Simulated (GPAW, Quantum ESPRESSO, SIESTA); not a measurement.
# fcc Al: pressure against volume, fitted and tested on a withheld row

System: fcc Al, 1 Al in the cell, space group Fm-3m.

Method: Kohn-Sham DFT, PBE, GBRV 1.5 ultrasoft pseudopotentials, plane waves (Quantum ESPRESSO 7.5). Settings shared by all rows: setting pp gbrv-pbe-1.5, setting xc PBE, setting ecut 45, setting ecutrho 270, setting stress on, setting alpha 0.3, setting mix plain, setting width 0.1, setting sym 1, setting ε 1.00e-8, setting k (13, 13, 13), 13×13×13 k-mesh.

Each row is one run; the cell is scaled evenly and the fractional positions agree within 0.0002.

The table, with one value held back (times on 2 MPI ranks of Arm Neoverse V2, shared host):

```tsv
volume (Å³/atom)	pressure (GPa)	time
15.166	7.85	1.9 s
15.496	?	1.9 s
15.825	3.48	1.9 s
16.155	1.64	1.9 s
16.485	-0.01	1.9 s
16.815	-1.47	1.9 s
17.144	-2.78	1.9 s
17.474	-3.94	1.9 s
17.804	-4.97	1.9 s
```

Q: Fit the rows given and predict the pressure at volume = 15.496 Å³/atom.

**Law.** The bulk modulus is B = −dP/d ln V, and it changes with volume, so the pressure is fitted as a parabola in u = ln(V/16.485). In symbols, P = c0 + c1 u + c2 u², with pressure in GPa.

**Fit.** Least squares on 8 rows gives c0 = -0.0089446, c1 = -78.4918 and c2 = 186.309.

```tsv
volume (Å³/atom)	u	computed	fit	computed − fit
15.166	-0.083395	7.85	7.833	0.017
15.825	-0.04086	3.48	3.509	-0.029
16.155	-0.020221	1.64	1.654	-0.014
16.485	0	-0.01	-0.009	-0.001
16.815	0.01982	-1.47	-1.491	0.021
17.144	0.039197	-2.78	-2.799	0.019
17.474	0.058263	-3.94	-3.950	0.010
17.804	0.076972	-4.97	-4.947	-0.023
```

At V = 16.485, where u = 0, the slope gives B = −dP/d ln V = 78.5 GPa. The fit crosses zero pressure at u = -1.1e-4, V = 16.48 Å³/atom.

**Prediction.** At volume = 15.496 Å³/atom, u = -0.061869, so the law predicts 5.560 GPa. The computed value is 5.54 GPa, 0.020 below the prediction (0.4 % of it). The row lies between fitted rows, so this is an interpolation. The miss is about equal to the rms residual of the fit, 0.019.

[Logs are printed without paths, hosts, clocks, repeated set-up lines and the standing remarks that a program may print on its own settings, such as how far it seeks lower states.]

[Hosts, paths, dates, database ids (printed as entryN), source tags and the programs' standing remarks are cut or masked in the printed files.]
